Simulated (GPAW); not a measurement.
Entries from a set of simulations; values are calculated unless marked as measured.

```json
{"subject": "1T-PbSSe monolayer: work function by functional and basis", "lattice_ang": [[3.9226, 0.0, 0.0], [-1.9613, 3.3971, 0.0], [0.0, 0.0, 17.2089]], "atoms": [["Se", 0.6667, 0.3333, 0.4068], ["Pb", 1.0, 0.0, 0.5047], ["S", 0.3333, 0.6667, 0.5932]], "method": "GPAW, PAW setups; slab in vacuum (and 2 further levels or steps)", "program": "GPAW 26.7.0", "settings_of_one_run": "mode pw, cutoff 400 eV, PBE, k mesh (9, 9), fermi-dirac smearing, smearing width 0.05 eV, nbands 200, dipole on, probe 4.8 Å, vac 7 Å", "cost": "9 runs, 12 min in all on 1 thread of Arm Neoverse V2, shared host (the runs of this entry)", "notes": "The relaxation of atoms and cell ran in a fully periodic cell without the dipole layer, so the atoms of this polar layer felt a small spurious field. The layer’s cell and atoms come from the relaxation; spin-orbit coupling and temperature are left out.", "results": {"work_function_upper_and_lower_face": "6.264 and 5.902 eV", "dipole_along_the_normal": "-0.0266 e Å"}}
```

[Logs are printed without paths, hosts, clocks, repeated set-up lines and the standing remarks that a program may print on its own settings, such as how far it seeks lower states.]

[Hosts, paths, dates, database ids (printed as entryN), source tags and the programs' standing remarks are cut or masked in the printed files.]
